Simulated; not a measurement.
**2H-VSeTe bilayer (AA) in a perpendicular field**

What dipole does a perpendicular field induce in the 2H-VSeTe bilayer (AA)? A positive field points along +c.

Program: an electronic-structure code. Level of theory: plane-wave DFT, PBE-D4, built-in PAW. Results are calculated unless marked as measured.

## Step 1: Set-up

The cell holds 6 atoms: 2 Te, 2 V and 2 Se. Its edges and angles: a = 3.465 Å, b = 3.465 Å, c = 51.764 Å, α = 90.0°, β = 90.0°, γ = 120.0°. Regions: layer 1: 2H-VSeTe, 3 atoms (1 Te, 1 V and 1 Se); layer 2: 2H-VSeTe, 3 atoms (1 Te, 1 V and 1 Se). Vacuum lies along c.

## Step 2: Relaxing the slab

The starting cell is a guess, so the in-plane lattice and the atoms are relaxed first, with the slab cut off from its images along the normal.

The input, input.yaml:

```yaml
crystal:
  lattice:
    - [3.465, 0.0, 0.0]
    - [-1.7325, 3.0007780241, 0.0]
    - [0.0, 0.0, 51.7640912082]
  atoms:
    - { symbol: Te, position: [0.3333333333, 0.6666666667, 0.3998911121] }
    - { symbol: V, position: [0.0, 0.0, 0.4370992647], spin: 1.0 }
    - { symbol: Se, position: [0.3333333333, 0.6666666667, 0.4690905421] }
    - { symbol: Te, position: [0.3333333333, 0.6666666667, 0.5309094579] }
    - { symbol: V, position: [0.0, 0.0, 0.5681176106], spin: -1.0 }
    - { symbol: Se, position: [0.3333333333, 0.6666666667, 0.6001088879] }
  periodic: [true, true, false]
magnetization:
  spin_polarized: true
kpoints:
  mp_grid: { grid: [12, 12, 1] }
hamiltonian:
  xc: pbe
  dispersion: d4
scf:
  occupations: { method: fermi_dirac, width: 0.05 }
  convergence: { dr2_threshold: 1.0e-09 }
relax:
  f_tol: 0.004
  max_steps: 90
  cell: {}
output:
  write_potential: true
  write_density: true
  volumetric_format: npy
```

On the command line:

```bash
$ dft run input.yaml --threads 4 --pin off --max-ram 12288MiB --backend cpu --events-out ev --progress --plain --runs-dir out
```

Numbers of over 12 decimals in the logs are rounded to 6 here.

The program printed:

```text
Warning: relax.cell: scf.convergence.dr2_threshold = 1e-9 eV is looser than the 1.44684225338e-10 eV advised for a relaxation that steers and ends on the stress (1e-10 eV for each atom of the cell: 6, times the square of relax.cell.stress_2d_tol = 0.05 N/m over 20.4 Å (the atoms' height at the walk's start and 5 Å past either face), 2.455e-2 GPa, over a crystal's default 0.05). What an SCF threshold leaves in a stress goes as its square root, and in the free energy as the threshold itself, and one threshold admits the most on a small cell: [figures from the program's tests cut] Set scf.convergence.dr2_threshold to 1.44684225338e-10 eV or tighter. [rest of the remark cut]
Engine: dft, aarch64-unknown-linux-gnu
Pseudopotentials: kind: paw
Pseudopotential: Te, paw, valence charge 16, recommended cutoff 420 eV (normal), Te.paw
Pseudopotential: V, paw, valence charge 13, recommended cutoff 420 eV (normal), V.paw
Pseudopotential: Se, paw, valence charge 16, recommended cutoff 420 eV (normal), Se.paw
Functional definition: PBE
  parameter kappa = 0.804
  parameter beta = 0.066725
  exchange = pbe_x(kappa = kappa, mu = beta*pi^2/3)
  correlation = pbe_c(beta = beta)
Crystal: 6 atoms, lattice volume = 538.227 Å³
Basis set: ecut = 420 eV, 10499 PW (Γ), exchange–correlation on 48×48×720 points (8 copies of the dense FFT grid, shifted against one another)
Bands: 56, of which v1, the nominal top of the filled ones, is band 45 counted from 1 (44 counted from 0)
Symmetry: 6 space group operations
Space group: P3m1 (ITA 156), of the structure as read, at distance tolerance 8.1e-5 Å
Magnetic group: BNS 156.49 (UNI 1279), of the structure as read, at distance tolerance 8.1e-5 Å
k-points: 19 of 144 (time reversal used)
Non-local potential: Te, projectors of the file, l = 0: 2, l = 1: 2, l = 2: 2, l = 3: 2
Non-local potential: V, projectors of the file, l = 0: 3, l = 1: 2, l = 2: 3, l = 3: 1
Non-local potential: Se, projectors of the file, l = 0: 2, l = 1: 2, l = 2: 3, l = 3: 1
PAW form: soft (Blöchl's): semilocal exchange-correlation on the pseudo side does not see the compensation charge
PAW one-centre angular grid: Te, 590 points (default); XC on 64 Gauss nodes
PAW one-centre angular grid: V, 590 points (default); XC on 64 Gauss nodes
PAW one-centre angular grid: Se, 590 points (default); XC on 64 Gauss nodes
Initial density: superposition of atomic densities (neutral atoms: chi_scale 0, normalization atom)
Starting moments: Σ|m| = 2 μB on 2 of 6 sites
Starting magnetic order: compensated ferrimagnet; no operation exchanges its spin sublattices
Initial wavefunctions: pseudopotential atomic-orbital guess
Functional: x = pbe(κ = 0.804, μ = 0.219515), c = pbe(β = 0.066725)
SCF iter   1: F=—  HF=-30728.235488 eV  |F-HF|=—  |Δ(HF+E_count)|=         —  Δρ=9.32e-3 (↑9.32e-3 ↓9.12e-3)  dr2=4.70e0  dr2_m=3.23e-2  M=-0.033 μB ∫|m|=2.150 μB  β_m=0.30  ethr=3.10e-3  ⟨swp⟩=15.3  Hψ=12227  notcnv=0  defer=20
Mixer restart at iter 1: flushing history
preconditioner: auto → LDOS  [metal: Δε(μ)=0.007 eV  Ē_g=7.183 eV  σ=0.050 eV  W_gap=0.03  n_scr=32 (ndim 8)  ℏωp=9.3 eV  f_vac=0.722  D(μ)=2.64/eV (n_scr^D=14)]
spin=Collinear: LDOS preconditioning applied to the charge; magnetization (m = ρ↑ − ρ↓) channel mixes plain (no charge-response kernel on spin).
SCF iter   2: F=—  HF=-30727.427384 eV  |F-HF|=—  |Δ(HF+E_count)|=   8.08e-1  Δρ=5.37e-3 (↑5.37e-3 ↓5.01e-3)  dr2=5.45e-1  dr2_m=1.73e-2  M=-0.059 μB ∫|m|=2.246 μB  β_m=0.37  ethr=3.10e-3  ⟨swp⟩=3.5  Hψ=3936  notcnv=0  defer=73
SCF iter   3: F=—  HF=-30727.393589 eV  |F-HF|=—  |Δ(HF+E_count)|=   3.38e-2  Δρ=2.76e-3 (↑2.76e-3 ↓2.58e-3)  dr2=1.14e-1  dr2_m=8.57e-3  M=-0.061 μB ∫|m|=2.345 μB  β_m=0.53  ethr=6.05e-4  ⟨swp⟩=3.3  Hψ=3647  notcnv=0  defer=73
SCF iter   4: F=—  HF=-30727.478965 eV  |F-HF|=—  |Δ(HF+E_count)|=         —  Δρ=1.84e-3 (↑1.83e-3 ↓1.84e-3)  dr2=4.82e-2  dr2_m=1.38e-2  M=-0.091 μB ∫|m|=2.620 μB  β_m=0.53  ethr=1.26e-4  ⟨swp⟩=3.7  Hψ=4057  notcnv=0  defer=73
SCF iter   5: F=—  HF=-30727.492498 eV  |F-HF|=—  |Δ(HF+E_count)|=   1.35e-2  Δρ=1.17e-3 (↑1.17e-3 ↓1.17e-3)  dr2=3.60e-3  dr2_m=6.46e-3  M=-0.063 μB ∫|m|=2.728 μB  β_m=0.76  ethr=5.36e-5  ⟨swp⟩=2.4  Hψ=3236  notcnv=0  defer=72
SCF iter   6: F=—  HF=-30727.494841 eV  |F-HF|=—  |Δ(HF+E_count)|=         —  Δρ=6.26e-4 (↑5.50e-4 ↓6.26e-4)  dr2=5.74e-3  dr2_m=1.48e-3  M=-0.061 μB ∫|m|=2.809 μB  β_m=0.76  ethr=4.00e-6  ⟨swp⟩=3.1  Hψ=4290  notcnv=0  defer=72
SCF iter   7: F=—  HF=-30727.495048 eV  |F-HF|=—  |Δ(HF+E_count)|=   2.07e-4  Δρ=1.19e-4 (↑1.19e-4 ↓9.92e-5)  dr2=1.70e-3  dr2_m=8.08e-6  M=-0.055 μB ∫|m|=2.858 μB  β_m=0.69  ethr=4.00e-6  ⟨swp⟩=2.7  Hψ=3104  notcnv=0  defer=71
SCF iter   8: F=—  HF=-30727.494926 eV  |F-HF|=—  |Δ(HF+E_count)|=   1.21e-4  Δρ=4.22e-5 (↑4.17e-5 ↓4.22e-5)  dr2=9.63e-5  dr2_m=2.88e-6  M=-0.054 μB ∫|m|=2.867 μB  β_m=0.66  ethr=1.89e-6  ⟨swp⟩=2.9  Hψ=2949  notcnv=0  defer=71
SCF iter   9: F=—  HF=-30727.494947 eV  |F-HF|=—  |Δ(HF+E_count)|=   2.09e-5  Δρ=1.86e-5 (↑1.86e-5 ↓1.33e-5)  dr2=1.43e-5  dr2_m=5.45e-7  M=-0.054 μB ∫|m|=2.866 μB  β_m=0.71  ethr=1.07e-7  ⟨swp⟩=3.2  Hψ=3403  notcnv=0  defer=71
SCF iter  10: F=—  HF=-30727.494953 eV  |F-HF|=—  |Δ(HF+E_count)|=   5.26e-6  Δρ=1.65e-5 (↑9.03e-6 ↓1.65e-5)  dr2=4.61e-6  dr2_m=6.53e-7  M=-0.055 μB ∫|m|=2.867 μB  β_m=0.67  ethr=1.59e-8  ⟨swp⟩=3.1  Hψ=3383  notcnv=0  defer=71
SCF iter  11: F=—  HF=-30727.494953 eV  |F-HF|=—  |Δ(HF+E_count)|=   5.45e-8  Δρ=5.36e-6 (↑3.05e-6 ↓5.36e-6)  dr2=3.17e-7  dr2_m=7.56e-8  M=-0.055 μB ∫|m|=2.868 μB  β_m=0.62  ethr=5.13e-9  ⟨swp⟩=3.0  Hψ=3252  notcnv=0  defer=71
SCF iter  12: F=—  HF=-30727.494953 eV  |F-HF|=—  |Δ(HF+E_count)|=   2.51e-8  Δρ=1.74e-6 (↑1.74e-6 ↓1.65e-6)  dr2=3.14e-7  dr2_m=1.04e-8  M=-0.055 μB ∫|m|=2.868 μB  β_m=0.57  ethr=3.52e-10  ⟨swp⟩=3.5  Hψ=4001  notcnv=0  defer=71
SCF iter  13: F=—  HF=-30727.494953 eV  |F-HF|=—  |Δ(HF+E_count)|=   4.85e-9  Δρ=1.04e-6 (↑1.04e-6 ↓8.15e-7)  dr2=2.22e-8  dr2_m=2.94e-9  M=-0.055 μB ∫|m|=2.868 μB  β_m=0.54  ethr=3.49e-10  ⟨swp⟩=2.5  Hψ=2613  notcnv=0  defer=71
SCF iter  14: F=—  HF=-30727.494953 eV  |F-HF|=—  |Δ(HF+E_count)|=   8.84e-8  Δρ=3.05e-7 (↑3.05e-7 ↓2.63e-7)  dr2=1.86e-9  dr2_m=3.20e-10  M=-0.055 μB ∫|m|=2.868 μB  β_m=0.60  ethr=2.47e-11  ⟨swp⟩=3.1  Hψ=3410  notcnv=0  defer=71
SCF iter  15: F=—  HF=-30727.494953 eV  |F-HF|=—  |Δ(HF+E_count)|=   2.98e-9  Δρ=1.06e-7 (↑1.06e-7 ↓9.88e-8)  dr2=1.20e-10  dr2_m=3.94e-11  M=-0.055 μB ∫|m|=2.868 μB  β_m=0.67  ethr=2.07e-12  ⟨swp⟩=3.2  Hψ=4116  notcnv=0  defer=71
[...]
relax step   4: F+E_penalty+E_count = -30728.00461508 eV  Δ(F+E_penalty+E_count) = -8.836e-3 eV  max|allowed force component| = 9.277e-2 eV/Å  Δτ_max = 0.0499 Å  P = -0.188 N/m  Ω = 527.546 Å³  energy of the carried Pulay correction = +4.799e-4 eV  fix = [c, alpha, beta]  reactions: c -0.000 N/m  (13 SCF iters, accepted)
[...]
relax step   5: F+E_penalty+E_count = -30728.00503476 eV  Δ(F+E_penalty+E_count) = -4.197e-4 eV  max|allowed force component| = 2.549e-2 eV/Å  Δτ_max = 0.0056 Å  P = +0.043 N/m  Ω = 526.630 Å³  energy of the carried Pulay correction = +5.215e-4 eV  fix = [c, alpha, beta]  reactions: c +0.000 N/m  (11 SCF iters, accepted)
[...]
relax step   6: F+E_penalty+E_count = -30728.00505338 eV  Δ(F+E_penalty+E_count) = -1.862e-5 eV  max|allowed force component| = 1.539e-3 eV/Å  Δτ_max = 0.0029 Å  P = -0.006 N/m  Ω = 526.891 Å³  energy of the carried Pulay correction = +5.096e-4 eV  fix = [c, alpha, beta]  reactions: c -0.000 N/m  (9 SCF iters, accepted)
Initial wavefunctions: pseudopotential atomic-orbital guess (no wavefunctions were taken with the density)
iter 1 solved again at ethr=1.29e-7 eV; its pass at ethr=3.10e-3 eV (dr2=1.16e-4 eV) is discarded
SCF iter   1: F=—  HF=-30728.004593 eV  |F-HF|=—  |Δ(HF+E_count)|=         —  Δρ=6.63e-6 (↑6.62e-6 ↓6.63e-6)  dr2=3.84e-7  dr2_m=4.13e-9  M=-0.108 μB ∫|m|=2.342 μB  β_m=0.65  ethr=1.29e-7  ⟨swp⟩=6.7  Hψ=21640  notcnv=0
preconditioner: auto → LDOS  [metal: Δε(μ)=0.052 eV  Ē_g=7.221 eV  σ=0.050 eV  W_gap=0.25  n_scr=26 (ndim 8)  ℏωp=9.4 eV  f_vac=0.725  D(μ)=1.70/eV (n_scr^D=12)]
spin=Collinear: LDOS preconditioning applied to the charge; magnetization (m = ρ↑ − ρ↓) channel mixes plain (no charge-response kernel on spin).
SCF iter   2: F=—  HF=-30728.004503 eV  |F-HF|=—  |Δ(HF+E_count)|=   8.91e-5  Δρ=2.99e-6 (↑2.73e-6 ↓2.99e-6)  dr2=5.42e-7  dr2_m=1.51e-9  M=-0.108 μB ∫|m|=2.342 μB  β_m=0.49  ethr=4.27e-10  ⟨swp⟩=4.4  Hψ=5799  notcnv=0
SCF iter   3: F=—  HF=-30728.004503 eV  |F-HF|=—  |Δ(HF+E_count)|=   3.61e-8  Δρ=2.38e-6 (↑2.38e-6 ↓1.87e-6)  dr2=5.25e-7  dr2_m=1.91e-9  M=-0.108 μB ∫|m|=2.342 μB  β_m=0.41  ethr=4.27e-10  ⟨swp⟩=2.6  Hψ=3116  notcnv=0
SCF iter   4: F=—  HF=-30728.004503 eV  |F-HF|=—  |Δ(HF+E_count)|=   9.76e-9  Δρ=8.01e-7 (↑8.01e-7 ↓7.63e-7)  dr2=1.07e-8  dr2_m=8.54e-11  M=-0.108 μB ∫|m|=2.342 μB  β_m=0.47  ethr=4.27e-10  ⟨swp⟩=2.6  Hψ=2706  notcnv=0
SCF iter   5: F=—  HF=-30728.004504 eV  |F-HF|=—  |Δ(HF+E_count)|=   5.18e-8  Δρ=3.27e-7 (↑3.27e-7 ↓2.99e-7)  dr2=9.40e-10  dr2_m=2.75e-11  M=-0.108 μB ∫|m|=2.342 μB  β_m=0.51  ethr=1.19e-11  ⟨swp⟩=3.6  Hψ=4241  notcnv=0
SCF iter   6: F=—  HF=-30728.004504 eV  |F-HF|=—  |Δ(HF+E_count)|=   2.31e-8  Δρ=1.33e-7 (↑1.33e-7 ↓1.20e-7)  dr2=2.76e-10  dr2_m=1.33e-11  M=-0.108 μB ∫|m|=2.342 μB  β_m=0.57  ethr=1.04e-12  ⟨swp⟩=3.1  Hψ=4016  notcnv=0
SCF iter   7: F=-30728.004504 eV  HF=-30728.004504 eV  |F-HF|=1.58e-9  |Δ(HF+E_count)|=   8.83e-9  Δρ=7.29e-8 (↑5.52e-8 ↓7.29e-8)  dr2=1.54e-10  dr2_m=2.49e-12  M=-0.108 μB ∫|m|=2.342 μB  ethr=1.00e-12  ⟨swp⟩=13.1  Hψ=14755  notcnv=0
SCF 7 converged in 7 iterations: F = -30728.004504 eV  dr2 = 1.54e-10
relax step   7: F+E_penalty+E_count = -30728.00450356 eV  Δ(F+E_penalty+E_count) = +5.498e-4 eV  max|allowed force component| = 1.631e-3 eV/Å  Δτ_max = 0.0000 Å  P = -0.001 N/m  Ω = 526.891 Å³  fix = [c, alpha, beta]  reactions: c -0.000 N/m  stress off target by 1.40e-3 N/m on what of the cell is left free  SCF on the basis re-selected at this cell (its energy is not comparable with the rows above)  (7 SCF iters)
basis re-selected at this cell: Δ(F+E_penalty+E_count) = +5.498e-4 eV, ΔP = +0.004 N/m vs the last step (what re-selecting the basis moved, of the pressure what is left beyond the Pulay correction that the steps carried, after the strain that the cell walked since its last selection, with what the two solves' SCF thresholds leave and, on support functions, any second-order correction that the steps lacked; it is no m [...]
WARN: The output density's exchange-correlation potential varies sharply where the density is thin. Do not read a vacuum level from v_tot or v_xc, or from such a field of the output density. On a cell that repeats whose density bears no net charge and no dipole along the vacuum's axis use v_es (v_loc + v_h of the components); under efield.dipole_correction with no amplitude use v_es + v_field, which holds any externa [...]
SCF converged after 7 iterations
Magnetization: -0.1084 μB (44.9458 up, 45.0542 down)
Absolute magnetization: 2.3421 μB (∫|ρ↑−ρ↓|, with the PAW one-centre terms)
Spin contamination: 0.9042 ħ² per cell (⟨S²⟩ above its minimum at these occupations)
Per-site moments (μB) at R_I (Å): [(-0.047602, 1.115458), (0.763557, 1.020881), (-0.016247, 1.020881), (0.055864, 1.115073), (-0.858576, 1.024598), (0.019926, 1.024598)]
Free energy (F): -30728.004504 eV
Harris-Foulkes:  -30728.004504 eV  (|F-HF|=1.58e-9)
Internal energy: -30727.989986 eV  (E = F + TS)
E sigma→0 (E₀):  -30727.997245 eV
Entropy (-TS):   -0.014518 eV (-2.420 meV/atom)
Fermi energy:    -5.024176 eV
--- Per-component energies (eV) ---
  E_band       = -3007.956076
  E_kinetic    = 1272.980749
  E_local      = -625624.855519  (includes V_loc(G=0)·N_el)
  E_nonlocal   = -1900.937929
  E_hartree    = 312350.591219
  E_xc         = -718.917865
  E_vxc        = -736.689547  (∫ρ·V_xc dr)
  E_paw        = -15374.227560  (= ΣΔE_a)
  E_vpaw       = -719.633736  (= ΣTr[D̂ρ^β])
  E_aug_tail   = -0.000983  (compensation charges beyond the density's cutoff)
  E_ewald      = 299269.532931
  E_disp       = -2.155028  (pairwise vdW)
  E_smearing   = -0.014518  (= −TS)
  E_closure    = -0.000000  (closes the sum)
  Σ components = -30728.004504   (vs F -30728.004504, Δ=0.00e0)
--- Forces (eV/Å), atoms counted from 1 ---
  atom   1  Te     0.00000000    -0.00000000    -0.00005801
  atom   2  V      0.00000000     0.00000000    -0.00085897
  atom   3  Se     0.00000000    -0.00000000     0.00056144
  atom   4  Te     0.00000000    -0.00000000    -0.00021225
  atom   5  V      0.00000000     0.00000000    -0.00106278
  atom   6  Se     0.00000000    -0.00000000     0.00163062
  max |Σ_I F_I| component: 5.12e-8 eV/Å
--- 2D stress c σ (N/m, compression-positive) ---
       -0.001404      -0.000000      -0.000000
       -0.000000      -0.001404      -0.000000
       -0.000000      -0.000000      -0.000000
  P = ½ c Tr σ = -0.0014 N/m
--- Band table (eV; the first three rows and the last of 38) ---
  k-point 0 ↑: bands = [... 41 lower, -5.6646, -5.1432, -5.1432, -4.9295, -4.1306, -2.6140, -2.6140, -2.2698, ... 7 higher]
  k-point 1 ↑: bands = [... 41 lower, -5.7416, -5.3541, -5.2278, -4.9320, -4.1703, -2.9018, -2.6547, -2.5233, ... 7 higher]
  k-point 2 ↑: bands = [... 41 lower, -5.9003, -5.8939, -5.3939, -5.1081, -4.3486, -3.4732, -3.2410, -2.9191, ... 7 higher]
  k-point 18 ↓: bands = [... 41 lower, -7.9640, -6.5840, -6.1175, -5.2074, -4.5343, -4.4622, -3.5785, -3.4450, ... 7 higher]
  the weakly bound empty levels are not read free of the cell's end (no_gap_told)
--- Relaxed structure (6 steps of the walk, 6 accepted, 1 SCFs on fresh bases) ---
  F+E_penalty+E_count = -30728.00450356 eV   max|allowed force component| = 1.631e-3 eV/Å   (the final SCF, on the basis selected at the relaxed cell)
  cell:  # Å, volume = 526.8914 Å³
    - [3.428317, 0, 0]
    - [-1.714158, 2.969009, 0]
    - [0, 0, 51.7640912082]
  atoms:
    - { symbol: Te, position: [0.333333, 0.666667, 0.399560] }
    - { symbol: V, position: [-2.1520229302229697e-18, -2.8783559898885975e-17, 0.435153] }
    - { symbol: Se, position: [0.333333, 0.666667, 0.463853] }
    - { symbol: Te, position: [0.333333, 0.666667, 0.535509] }
    - { symbol: V, position: [3.2709921209895274e-18, -2.878355989888597e-17, 0.571076] }
    - { symbol: Se, position: [0.333333, 0.666667, 0.600065] }
```

Run time: 5.3 min. Hardware: 4 threads of Arm Neoverse V1, shared host; peak memory 1.6 GiB.

Step by step:

| step | energy less that of the first step (eV) | largest force component (eV/Å) | volume (Å³) |
| --- | --- | --- | --- |
| 1 | 0.0000 | 2.0996 | 538.23 |
| 2 | -0.4780 | 0.4170 | 535.08 |
| 3 | -0.5008 | 0.2534 | 531.62 |
| 4 | -0.5097 | 0.0928 | 527.55 |
| 5 | -0.5101 | 0.0255 | 526.63 |
| 6 | -0.5101 | 0.0015 | 526.89 |
| 7* | -0.5096 | 0.0016 | 526.89 |

Relaxation steps marked * repeat the geometry before them on a plane-wave basis chosen anew for their cell, so energy and pressure can jump there.

The run keeps the 6 symmetry operations that it works with, so distortions that break them were not tested.

| cell as run | before | after | change |
| --- | --- | --- | --- |
| a (Å) | 3.465 | 3.428 | -1.1 % |
| b (Å) | 3.465 | 3.428 | -1.1 % |

The atoms that moved most (Å, along periodic axes as changes of fractional coordinates times the final cell, across vacuum about the mean position):

| atom | dx | dy | dz | length |
| --- | --- | --- | --- | --- |
| Se3 | 0.000 | 0.000 | -0.271 | 0.271 |
| Te4 | 0.000 | 0.000 | 0.238 | 0.238 |
| V5 | 0.000 | 0.000 | 0.153 | 0.153 |
| V2 | 0.000 | 0.000 | -0.101 | 0.101 |
| Te1 | 0.000 | 0.000 | -0.017 | 0.017 |

The relaxed structure:

```xyz
6
Lattice="3.4283 0.0000 0.0000 -1.7142 2.9690 0.0000 0.0000 0.0000 51.7641" Properties=species:S:1:pos:R:3
Te    0.0000    1.9793   20.6829
V     0.0000    0.0000   22.5253
Se    0.0000    1.9793   24.0110
Te    0.0000    1.9793   27.7202
V     0.0000    0.0000   29.5612
Se    0.0000    1.9793   31.0618
```

This step gave:

```yaml
energy_at_zero_smearing: -30727.9972 eV
total_moment: -0.1084 μB
site_moments: -0.04760, 0.7636, -0.01625, 0.05586, -0.8586, 0.01993 μB
```

Site moment by atom:

| atom | site moment (μB) |
| --- | --- |
| Te1 | -0.048 |
| V2 | 0.764 |
| Se3 | -0.016 |
| Te4 | 0.056 |
| V5 | -0.859 |
| Se6 | 0.020 |

The lattice constant a goes from 3.465 to 3.428 Å.

[end of part 1 of 3]

[Logs are printed without paths, hosts, clocks, repeated set-up lines and the standing remarks that a program may print on its own settings, such as how far it seeks lower states.]

[Hosts, paths, dates, database ids (printed as entryN), source tags and the programs' standing remarks are cut or masked in the printed files.]

[Maps of the electrostatic potential energy from the program leave out the sawtooth potential of an applied field or a dipole correction, so their vacuum need not be flat; planar profiles and work functions include it.]
